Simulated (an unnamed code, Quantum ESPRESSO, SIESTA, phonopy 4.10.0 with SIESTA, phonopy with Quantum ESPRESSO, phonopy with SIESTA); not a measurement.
# Rb3SBr (Pm-3m): what a setting does to phonons from forces, part 2 of 3

Aim: how the phonons of Rb3SBr (Pm-3m) from displaced cells move with one setting.

Quantum ESPRESSO 7.5; DFT PBE, plane waves, GBRV ultrasoft pseudopotentials (first level; the others are named where they enter).

So far, highest optical zone-centre mode (no LO-TO term) (cm⁻¹): step 5 (force constants by phonopy, Quantum ESPRESSO PBE (own cell)) 180.

The structure was built from a prototype and need not be the compound's stable phase.

## Step 7: Force constants by phonopy, energy shift 0.001 Ry

Level of this step: DFT PBE, numerical atomic orbitals (DZP), PseudoDojo norm-conserving pseudopotentials converted to PSML (phonopy 4.10.0 with SIESTA).

Contents of phonons.py:

```python
import numpy as np
import phonopy

ph = phonopy.load('phonopy_disp.yaml', produce_fc=False, is_nac=False)
f = np.load('forces.npy')
ph.forces = f - f.mean(axis=1, keepdims=True)
ph.produce_force_constants()
ph.symmetrize_force_constants()
ph.run_qpoints([[0, 0, 0]])
print('THz', np.round(ph.qpoints.frequencies[0], 3))
ph.set_irreps([0, 0, 0], degeneracy_tolerance=0.05)
ph.show_irreps()
```

Started as:

```bash
> python phonons.py
```

What it wrote:

```text
THz [-1.275 -1.275 -1.275 -0.983 -0.983 -0.983 -0.     0.     0.     2.017
  2.017  2.017  6.601  6.601  6.601]

-------------------------------
  Irreducible representations
-------------------------------
q-point: [0. 0. 0.]
Point group: m-3m
Point group at q-point: m-3m

Original rotation matrices:

     1         2         3         4         5         6
 --------  --------  --------  --------  --------  --------
  1  0  0  -1  0  0   0 -1  0   0  1  0  -1  0  0   1  0  0
  0  1  0   0 -1  0   1  0  0  -1  0  0   0 -1  0   0  1  0
  0  0  1   0  0 -1   0  0  1   0  0 -1   0  0  1   0  0 -1

     7         8         9        10        11        12
 --------  --------  --------  --------  --------  --------
[...]
13        14        15        16        17        18
 --------  --------  --------  --------  --------  --------
[...]
37        38        39        40        41        42
[...]
43        44        45        46        47        48
[...]
Transformation matrix:

 1.000  0.000  0.000
 0.000  1.000  0.000
[...]
C2        sgd       C3        S6        C4        S4
[...]
C3        S6        C2        sgd       C3        S6
[...]
C4        S4        C3        S6        C4        S4
[...]
C3        S6        C2        sgd       C3        S6
 --------  --------  --------  --------  --------  --------
[...]
C2        sgd       C3        S6        C4        S4
 --------  --------  --------  --------  --------  --------
[...]
0  0 -1   0  0  1   0  0 -1   0  0  1   0  0 -1   0  0  1
  0 -1  0   0  1  0  -1  0  0   1  0  0   0  1  0   0 -1  0

Character table:

  1 (  -1.275): T1u
    ( 3,   0.0) ( 3, 180.0) ( 1,   0.0) ( 1, 180.0) ( 1, 180.0) ( 1,   0.0)
    ( 1,   0.0) ( 1, 180.0) ( 1, 180.0) ( 1,   0.0) ( 1, 180.0) ( 1,   0.0)
    ( 1, 180.0) ( 1,   0.0) ( 1, 180.0) ( 1,   0.0) ( 0,   0.0) ( 0,   0.0)
[...]
4 (  -0.983): T2u
[...]
7 (  -0.000): T1u
[...]
10 (   2.017): T1u
[...]
13 (   6.601): T1u
[...]
( 0,   0.0) ( 0,   0.0) ( 1, 180.0) ( 1,   0.0) ( 0,   0.0) ( 0,   0.0)
    ( 1, 180.0) ( 1,   0.0) ( 0,   0.0) ( 0,   0.0) ( 1,   0.0) ( 1, 180.0)
```

The highest optical mode goes from 180 cm⁻¹ in the first run to 220 cm⁻¹ in the same cell.

## Step 8: Side by side: Quantum ESPRESSO PBE GBRV ultrasoft 40 (own cell) and SIESTA PBE DZP, shift 0.001 Ry

Both runs label their modes, so like is set beside like.

Worked out from the results:

| Property | Result |
| --- | --- |
| root-mean-square difference | 21.09 cm⁻¹ |
| largest difference | 40.58 cm⁻¹ |

Optical modes, paired by symmetry label. Frequencies side by side, by row:

| q (reciprocal lattice) | mode | Quantum ESPRESSO PBE GBRV ultrasoft 40 (own cell) (cm⁻¹) | SIESTA PBE DZP, shift 0.001 Ry (cm⁻¹) |
| --- | --- | --- | --- |
| 0 0 0 | 1 | -39.67 | -42.53 |
| 0 0 0 | 2 | -39.67 | -42.53 |
| 0 0 0 | 3 | -39.67 | -42.53 |
| 0 0 0 | 4 | -21.98 | -32.78 |
| 0 0 0 | 5 | -21.98 | -32.78 |
| 0 0 0 | 6 | -21.98 | -32.78 |
| 0 0 0 | 10 | 64.41 | 67.29 |
| 0 0 0 | 11 | 64.41 | 67.29 |
| 0 0 0 | 12 | 64.41 | 67.29 |
| 0 0 0 | 13 | 179.6 | 220.2 |
| 0 0 0 | 14 | 179.6 | 220.2 |
| 0 0 0 | 15 | 179.6 | 220.2 |

The largest difference on the solved modes is 40.6 cm⁻¹, 23 % of the first level's highest frequency, on a mode that goes from 180 to 220 cm⁻¹.

## Step 9: Forces on displaced atoms, energy shift 0.005 Ry

Contents of forces.py:

```python
import os
import numpy as np
from ase.io import read, write
from ase.units import Rydberg
from ase.calculators.siesta import Siesta
from ase.calculators.siesta.parameters import Species
from glob import glob

def calculator(label):
    return Siesta(label='siesta', directory=label, command='mpirun -n 4 siesta < PREFIX.fdf > PREFIX.out', xc='PBE', basis_set='DZP',
                  energy_shift=0.005 * Rydberg, mesh_cutoff=800 * Rydberg, spin='non-polarized', pseudo_path=os.path.abspath('pseudo'), symlink_pseudos=True,
                  species=[Species(symbol=e, basis_set='DZP', pseudopotential=e + '.psml') for e in ['Br', 'S', 'Rb']],
                  fdf_arguments={'kgrid.MonkhorstPack': ['4 0 0 0.0', '0 4 0 0.0', '0 0 4 0.0'], 'SCF.DM.Tolerance': 1e-6, 'MaxSCFIterations': 200, 'SCF.MustConverge': True,
                                 'ElectronicTemperature': '0.01 eV', 'SCF.Mixer.Weight': 0.2, 'SCF.Mixer.History': 8, 'Diag.ParallelOverK': True,
                                 'Grid.CellSampling': ['0.5 0.5 0.0', '0.5 0.0 0.5', '0.0 0.5 0.5']})

forces = []
for name in sorted(glob('POSCAR-*')):
    atoms = read(name, format='vasp')
    atoms.calc = calculator(name.replace('POSCAR', 'disp'))
    forces.append(atoms.get_forces())
    print(name, 'energy', round(atoms.get_potential_energy(), 6), 'eV  largest force', round(float(abs(forces[-1]).max()), 5), 'eV/A', flush=True)
np.save('forces.npy', np.array(forces))
```

Contents of POSCAR:

```
Br S  Rb
 1.0000000000000000
     6.3102210999999953    0.0000000000000000    0.0000000000000000
     0.0000000000000000    6.3102210999999953    0.0000000000000000
     0.0000000000000000    0.0000000000000000    6.3102210999999953
 Br  S   Rb 
   1   1   3
Direct
  0.0000000000000000  0.0000000000000000  0.0000000000000000
  0.5000000000000000  0.5000000000000000  0.5000000000000000
  0.5000000000000000  0.5000000000000000  0.0000000000000000
  0.5000000000000000  0.0000000000000000  0.5000000000000000
  0.0000000000000000  0.5000000000000000  0.5000000000000000
```

Contents of displace.py:

```python
import phonopy
from phonopy.interface.calculator import read_crystal_structure, write_supercells_with_displacements

cell, info = read_crystal_structure('POSCAR', interface_mode='vasp')
ph = phonopy.Phonopy(cell, supercell_matrix=[1, 1, 1], primitive_matrix='P')
ph.generate_displacements(distance=0.02)
write_supercells_with_displacements('vasp', ph.supercell, ph.supercells_with_displacements)
ph.save('phonopy_disp.yaml')
print(len(ph.supercells_with_displacements), 'displaced supercells of', len(ph.supercell), 'atoms')
```

Started as:

```bash
> python displace.py
> python forces.py
```

What it wrote:

```text
POSCAR-001 energy -2942.429604 eV  largest force 0.00701 eV/A
POSCAR-002 energy -2942.428747 eV  largest force 0.08449 eV/A
POSCAR-003 energy -2942.429188 eV  largest force 0.06695 eV/A
```

The largest force components lie between 0.0070 and 0.084 eV/Å.

## Step 10: Force constants by phonopy, energy shift 0.005 Ry

phonons.py is that of step 7.

Started as:

```bash
> python phonons.py
```

What it wrote:

```text
THz [-2.097 -2.097 -2.097 -1.126 -1.126 -1.126 -0.    -0.     0.     2.125
  2.125  2.125  6.535  6.535  6.535]

-------------------------------
  Irreducible representations
-------------------------------
q-point: [0. 0. 0.]
Point group: m-3m
Point group at q-point: m-3m

Original rotation matrices:

     1         2         3         4         5         6
 --------  --------  --------  --------  --------  --------
  1  0  0  -1  0  0   0 -1  0   0  1  0  -1  0  0   1  0  0
  0  1  0   0 -1  0   1  0  0  -1  0  0   0 -1  0   0  1  0
  0  0  1   0  0 -1   0  0  1   0  0 -1   0  0  1   0  0 -1

     7         8         9        10        11        12
 --------  --------  --------  --------  --------  --------
[...]
13        14        15        16        17        18
 --------  --------  --------  --------  --------  --------
[...]
37        38        39        40        41        42
[...]
43        44        45        46        47        48
[...]
Transformation matrix:

 1.000  0.000  0.000
 0.000  1.000  0.000
[...]
C2        sgd       C3        S6        C4        S4
[...]
C3        S6        C2        sgd       C3        S6
[...]
C4        S4        C3        S6        C4        S4
[...]
C3        S6        C2        sgd       C3        S6
 --------  --------  --------  --------  --------  --------
[...]
C2        sgd       C3        S6        C4        S4
 --------  --------  --------  --------  --------  --------
[...]
0  0 -1   0  0  1   0  0 -1   0  0  1   0  0 -1   0  0  1
  0 -1  0   0  1  0  -1  0  0   1  0  0   0  1  0   0 -1  0

Character table:

  1 (  -2.097): T2u
    ( 3,   0.0) ( 3, 180.0) ( 1, 180.0) ( 1,   0.0) ( 1, 180.0) ( 1,   0.0)
    ( 1, 180.0) ( 1,   0.0) ( 1, 180.0) ( 1,   0.0) ( 1,   0.0) ( 1, 180.0)
    ( 1, 180.0) ( 1,   0.0) ( 1,   0.0) ( 1, 180.0) ( 0,   0.0) ( 0,   0.0)
[...]
4 (  -1.126): T1u
[...]
7 (  -0.000): T1u
[...]
10 (   2.125): T1u
[...]
13 (   6.535): T1u
[...]
( 0,   0.0) ( 0,   0.0) ( 1, 180.0) ( 1,   0.0) ( 0,   0.0) ( 0,   0.0)
    ( 1, 180.0) ( 1,   0.0) ( 0,   0.0) ( 0,   0.0) ( 1,   0.0) ( 1, 180.0)
```

The highest optical mode goes from 180 cm⁻¹ in the first run to 218 cm⁻¹ in the same cell.

## Step 11: The two compared: Quantum ESPRESSO PBE GBRV ultrasoft 40 (own cell) and SIESTA PBE DZP, shift 0.005 Ry

Worked out from the results:

| Item | Value |
| --- | --- |
| root-mean-square difference | 30.91 cm⁻¹ |
| largest difference | 47.98 cm⁻¹ |

Optical modes, paired by symmetry label. Frequencies side by side, by row:

| q (reciprocal lattice) | mode | Quantum ESPRESSO PBE GBRV ultrasoft 40 (own cell) (cm⁻¹) | SIESTA PBE DZP, shift 0.005 Ry (cm⁻¹) |
| --- | --- | --- | --- |
| 0 0 0 | 1 | -39.67 | -37.56 |
| 0 0 0 | 2 | -39.67 | -37.56 |
| 0 0 0 | 3 | -39.67 | -37.56 |
| 0 0 0 | 4 | -21.98 | -69.96 |
| 0 0 0 | 5 | -21.98 | -69.96 |
| 0 0 0 | 6 | -21.98 | -69.96 |
| 0 0 0 | 10 | 64.41 | 70.89 |
| 0 0 0 | 11 | 64.41 | 70.89 |
| 0 0 0 | 12 | 64.41 | 70.89 |
| 0 0 0 | 13 | 179.6 | 218 |
| 0 0 0 | 14 | 179.6 | 218 |
| 0 0 0 | 15 | 179.6 | 218 |

The largest difference on the solved modes is 48.0 cm⁻¹, 27 % of the first level's highest frequency, on a mode that goes from 22i to 70i cm⁻¹.

## Step 12: Displaced cells, energy shift 0.01 Ry

forces.py, as its differences from that of step 9:

```diff
@@ -10,3 +10,3 @@
     return Siesta(label='siesta', directory=label, command='mpirun -n 4 siesta < PREFIX.fdf > PREFIX.out', xc='PBE', basis_set='DZP',
-                  energy_shift=0.005 * Rydberg, mesh_cutoff=800 * Rydberg, spin='non-polarized', pseudo_path=os.path.abspath('pseudo'), symlink_pseudos=True,
+                  energy_shift=0.01 * Rydberg, mesh_cutoff=800 * Rydberg, spin='non-polarized', pseudo_path=os.path.abspath('pseudo'), symlink_pseudos=True,
                   species=[Species(symbol=e, basis_set='DZP', pseudopotential=e + '.psml') for e in ['Br', 'S', 'Rb']],
```

POSCAR is that of step 9.

displace.py is that of step 9.

Started as:

```bash
> python displace.py
> python forces.py
```

What it wrote:

```text
POSCAR-001 energy -2940.860556 eV  largest force 0.0067 eV/A
POSCAR-002 energy -2940.859755 eV  largest force 0.08025 eV/A
POSCAR-003 energy -2940.860175 eV  largest force 0.0665 eV/A
```

The largest force components lie between 0.0067 and 0.080 eV/Å.

## Step 13: From forces to phonons, energy shift 0.01 Ry

phonons.py is that of step 10.

Started as:

```bash
> python phonons.py
```

What it wrote:

```text
THz [-2.384 -2.384 -2.384 -0.951 -0.951 -0.951 -0.    -0.    -0.     2.145
  2.145  2.145  6.398  6.398  6.398]

-------------------------------
  Irreducible representations
-------------------------------
q-point: [0. 0. 0.]
Point group: m-3m
Point group at q-point: m-3m

Original rotation matrices:

     1         2         3         4         5         6
 --------  --------  --------  --------  --------  --------
  1  0  0  -1  0  0   0 -1  0   0  1  0  -1  0  0   1  0  0
  0  1  0   0 -1  0   1  0  0  -1  0  0   0 -1  0   0  1  0
  0  0  1   0  0 -1   0  0  1   0  0 -1   0  0  1   0  0 -1

     7         8         9        10        11        12
 --------  --------  --------  --------  --------  --------
[...]
13        14        15        16        17        18
 --------  --------  --------  --------  --------  --------
[...]
37        38        39        40        41        42
[...]
43        44        45        46        47        48
[...]
Transformation matrix:

 1.000  0.000  0.000
 0.000  1.000  0.000
[...]
C2        sgd       C3        S6        C4        S4
[...]
C3        S6        C2        sgd       C3        S6
[...]
C4        S4        C3        S6        C4        S4
[...]
C3        S6        C2        sgd       C3        S6
 --------  --------  --------  --------  --------  --------
[...]
C2        sgd       C3        S6        C4        S4
 --------  --------  --------  --------  --------  --------
[...]
0  0 -1   0  0  1   0  0 -1   0  0  1   0  0 -1   0  0  1
  0 -1  0   0  1  0  -1  0  0   1  0  0   0  1  0   0 -1  0

Character table:

  1 (  -2.384): T2u
    ( 3,   0.0) ( 3, 180.0) ( 1, 180.0) ( 1,   0.0) ( 1, 180.0) ( 1,   0.0)
    ( 1, 180.0) ( 1,   0.0) ( 1, 180.0) ( 1,   0.0) ( 1,   0.0) ( 1, 180.0)
    ( 1, 180.0) ( 1,   0.0) ( 1,   0.0) ( 1, 180.0) ( 0,   0.0) ( 0,   0.0)
[...]
4 (  -0.951): T1u
[...]
7 (  -0.000): T1u
[...]
10 (   2.145): T1u
[...]
13 (   6.398): T1u
[...]
( 0,   0.0) ( 0,   0.0) ( 1, 180.0) ( 1,   0.0) ( 0,   0.0) ( 0,   0.0)
    ( 1, 180.0) ( 1,   0.0) ( 0,   0.0) ( 0,   0.0) ( 1,   0.0) ( 1, 180.0)
```

The highest optical mode goes from 180 cm⁻¹ in the first run to 213 cm⁻¹ in the same cell.

## Step 14: Side by side: Quantum ESPRESSO PBE GBRV ultrasoft 40 (own cell) and SIESTA PBE DZP, shift 0.01 Ry

Numbers from this step:

```yaml
root_mean_square_difference: 33.79 cm⁻¹
largest_difference: 57.54 cm⁻¹
```

Optical modes, paired by symmetry label. Frequencies side by side, by row:

| q (reciprocal lattice) | mode | Quantum ESPRESSO PBE GBRV ultrasoft 40 (own cell) (cm⁻¹) | SIESTA PBE DZP, shift 0.01 Ry (cm⁻¹) |
| --- | --- | --- | --- |
| 0 0 0 | 1 | -39.67 | -31.74 |
| 0 0 0 | 2 | -39.67 | -31.74 |
| 0 0 0 | 3 | -39.67 | -31.74 |
| 0 0 0 | 4 | -21.98 | -79.52 |
| 0 0 0 | 5 | -21.98 | -79.52 |
| 0 0 0 | 6 | -21.98 | -79.52 |
| 0 0 0 | 10 | 64.41 | 71.56 |
| 0 0 0 | 11 | 64.41 | 71.56 |
| 0 0 0 | 12 | 64.41 | 71.56 |
| 0 0 0 | 13 | 179.6 | 213.4 |
| 0 0 0 | 14 | 179.6 | 213.4 |
| 0 0 0 | 15 | 179.6 | 213.4 |

The largest difference on the solved modes is 57.5 cm⁻¹, 32 % of the first level's highest frequency, on a mode that goes from 22i to 80i cm⁻¹.

## Step 15: Forces on displaced atoms, energy shift 0.02 Ry

forces.py, as its differences from that of step 12:

```diff
@@ -10,3 +10,3 @@
     return Siesta(label='siesta', directory=label, command='mpirun -n 4 siesta < PREFIX.fdf > PREFIX.out', xc='PBE', basis_set='DZP',
-                  energy_shift=0.01 * Rydberg, mesh_cutoff=800 * Rydberg, spin='non-polarized', pseudo_path=os.path.abspath('pseudo'), symlink_pseudos=True,
+                  energy_shift=0.02 * Rydberg, mesh_cutoff=800 * Rydberg, spin='non-polarized', pseudo_path=os.path.abspath('pseudo'), symlink_pseudos=True,
                   species=[Species(symbol=e, basis_set='DZP', pseudopotential=e + '.psml') for e in ['Br', 'S', 'Rb']],
```

POSCAR is that of step 12.

displace.py is that of step 12.

Started as:

```bash
> python displace.py
> python forces.py
```

What it wrote:

```text
POSCAR-001 energy -2937.509062 eV  largest force 0.00627 eV/A
POSCAR-002 energy -2937.508289 eV  largest force 0.07612 eV/A
POSCAR-003 energy -2937.508605 eV  largest force 0.07125 eV/A
```

The largest force components lie between 0.0063 and 0.076 eV/Å.

## Step 16: From forces to phonons, energy shift 0.02 Ry

phonons.py is that of step 13.

Started as:

```bash
> python phonons.py
```

What it wrote:

```text
THz [-1.877 -1.877 -1.877 -1.08  -1.08  -1.08  -0.    -0.     0.     2.006
  2.006  2.006  6.384  6.384  6.384]

-------------------------------
  Irreducible representations
-------------------------------
q-point: [0. 0. 0.]
Point group: m-3m
Point group at q-point: m-3m

Original rotation matrices:

     1         2         3         4         5         6
 --------  --------  --------  --------  --------  --------
  1  0  0  -1  0  0   0 -1  0   0  1  0  -1  0  0   1  0  0
  0  1  0   0 -1  0   1  0  0  -1  0  0   0 -1  0   0  1  0
  0  0  1   0  0 -1   0  0  1   0  0 -1   0  0  1   0  0 -1

     7         8         9        10        11        12
 --------  --------  --------  --------  --------  --------
[...]
13        14        15        16        17        18
 --------  --------  --------  --------  --------  --------
[...]
37        38        39        40        41        42
[...]
43        44        45        46        47        48
[...]
Transformation matrix:

 1.000  0.000  0.000
 0.000  1.000  0.000
[...]
C2        sgd       C3        S6        C4        S4
[...]
C3        S6        C2        sgd       C3        S6
[...]
C4        S4        C3        S6        C4        S4
[...]
C3        S6        C2        sgd       C3        S6
 --------  --------  --------  --------  --------  --------
[...]
C2        sgd       C3        S6        C4        S4
 --------  --------  --------  --------  --------  --------
[...]
0  0 -1   0  0  1   0  0 -1   0  0  1   0  0 -1   0  0  1
  0 -1  0   0  1  0  -1  0  0   1  0  0   0  1  0   0 -1  0

Character table:

  1 (  -1.877): T2u
    ( 3,   0.0) ( 3, 180.0) ( 1, 180.0) ( 1,   0.0) ( 1, 180.0) ( 1,   0.0)
    ( 1, 180.0) ( 1,   0.0) ( 1, 180.0) ( 1,   0.0) ( 1,   0.0) ( 1, 180.0)
    ( 1, 180.0) ( 1,   0.0) ( 1,   0.0) ( 1, 180.0) ( 0,   0.0) ( 0,   0.0)
[...]
4 (  -1.080): T1u
[...]
7 (  -0.000): T1u
[...]
10 (   2.006): T1u
[...]
13 (   6.384): T1u
[...]
( 0,   0.0) ( 0,   0.0) ( 1, 180.0) ( 1,   0.0) ( 0,   0.0) ( 0,   0.0)
    ( 1, 180.0) ( 1,   0.0) ( 0,   0.0) ( 0,   0.0) ( 1,   0.0) ( 1, 180.0)
```

The highest optical mode goes from 180 cm⁻¹ in the first run to 213 cm⁻¹ in the same cell.

## Step 17: The two compared: Quantum ESPRESSO PBE GBRV ultrasoft 40 (own cell) and SIESTA PBE DZP, shift 0.02 Ry

Numbers from this step:

| Property | Result |
| --- | --- |
| root-mean-square difference | 26.37 cm⁻¹ |
| largest difference | 40.62 cm⁻¹ |

Optical modes, paired by symmetry label. Frequencies side by side, by row:

| q (reciprocal lattice) | mode | Quantum ESPRESSO PBE GBRV ultrasoft 40 (own cell) (cm⁻¹) | SIESTA PBE DZP, shift 0.02 Ry (cm⁻¹) |
| --- | --- | --- | --- |
| 0 0 0 | 1 | -39.67 | -36.01 |
| 0 0 0 | 2 | -39.67 | -36.01 |
| 0 0 0 | 3 | -39.67 | -36.01 |
| 0 0 0 | 4 | -21.98 | -62.6 |
| 0 0 0 | 5 | -21.98 | -62.6 |
| 0 0 0 | 6 | -21.98 | -62.6 |
| 0 0 0 | 10 | 64.41 | 66.9 |
| 0 0 0 | 11 | 64.41 | 66.9 |
| 0 0 0 | 12 | 64.41 | 66.9 |
| 0 0 0 | 13 | 179.6 | 213 |
| 0 0 0 | 14 | 179.6 | 213 |
| 0 0 0 | 15 | 179.6 | 213 |

The largest difference on the solved modes is 40.6 cm⁻¹, 23 % of the first level's highest frequency, on a mode that goes from 22i to 63i cm⁻¹.

[end of part 2 of 3]

[Host names and launcher messages were left out of these logs when they were recorded.]

[Logs are printed without paths, hosts, clocks, repeated set-up lines and the standing remarks that a program may print on its own settings, such as how far it seeks lower states.]

[Hosts, paths, dates, database ids (printed as entryN), source tags and the programs' standing remarks are cut or masked in the printed files.]
